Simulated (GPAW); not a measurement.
MoS2 (bilayer of trigonal-prismatic sheets, stacked parallel), treated twice.

The cell holds 6 atoms: 2 Mo and 4 S. Cell: a = 3.117 Å, b = 3.117 Å, c = 20.300 Å, α = 90.0°, β = 90.0°, γ = 120.0°. It derives from MoS2. Vacuum lies along c.

```xyz
6
Lattice="3.1174 0.0000 0.0000 -1.5587 2.6997 0.0000 0.0000 0.0000 20.3000" Properties=species:S:1:pos:R:3
Mo    0.0000    1.7998    7.0853
S     1.5587    0.8999    8.6388
S     1.5587    0.8999    5.5339
Mo    3.1174    0.0000   13.2144
S     0.0000    1.7998   14.7663
S     0.0000    1.7998   11.6614
```

The structure was relaxed with LDA. The runs that relaxed it are not among those shown.

The first (GPAW, one-shot HSE06 on LDA, PAW, 9×9×1 mesh, static) moved the gap on the mesh from 1.35 eV to 2.04 eV.

What gap does the second give (GPAW, G0W0 on LDA, extrapolated in the cutoff, PAW, 9×9×1 mesh, screening to 80 eV, full frequency, Hilbert transform)?

2.33 eV, that is +0.30 eV from the first. The hybrid holds a fixed share of exchange, while G0W0 computes the screening of this system.

These stock PAW sets were not made for GW.

In the G0W0, extrapolated in the cutoff run levels were corrected at 2 k points alone, so a gap called «on the mesh» is the least over those, and an edge elsewhere would be missed.

Wall times in the study that this comes from, which may hold more runs than are used here (GPAW, MoS2, 6 atoms, cutoff 450 eV):

| run | level | k-mesh | bands | screening cutoff | frequencies | hardware | wall time |
| --- | --- | --- | --- | --- | --- | --- | --- |
| SCF | LDA | 12×12×1 | – | – | – | 8 MPI ranks of Arm Neoverse V1, shared host | 35 s |
| states at fixed density | LDA | 9×9×1 | 287 | – | – | 8 MPI ranks of Arm Neoverse V1, shared host | 2.4 min |
| hybrid levels | HSE06 on LDA | 9×9×1 | – | – | – | 8 MPI ranks of Arm Neoverse V1, overloaded host | 18 s |
| G0W0 | LDA | 9×9×1 | – | 80 eV | full frequency | 8 MPI ranks of Arm Neoverse V1, shared host | 13 min |

Each time is that of one step. Some steps read the files of earlier runs, which need not all be listed here.

[Paths, hosts, dates, memory and timing lines, banners, echoed tables and standing remarks are left out of the program output.]

[Logs are printed without paths, hosts, clocks, repeated set-up lines and the standing remarks that a program may print on its own settings, such as how far it seeks lower states.]

[Runs of the session that timed out or met a known fault of the program may be left out.]

[Hosts, paths, dates, database ids (printed as entryN), source tags and the programs' standing remarks are cut or masked in the printed files.]
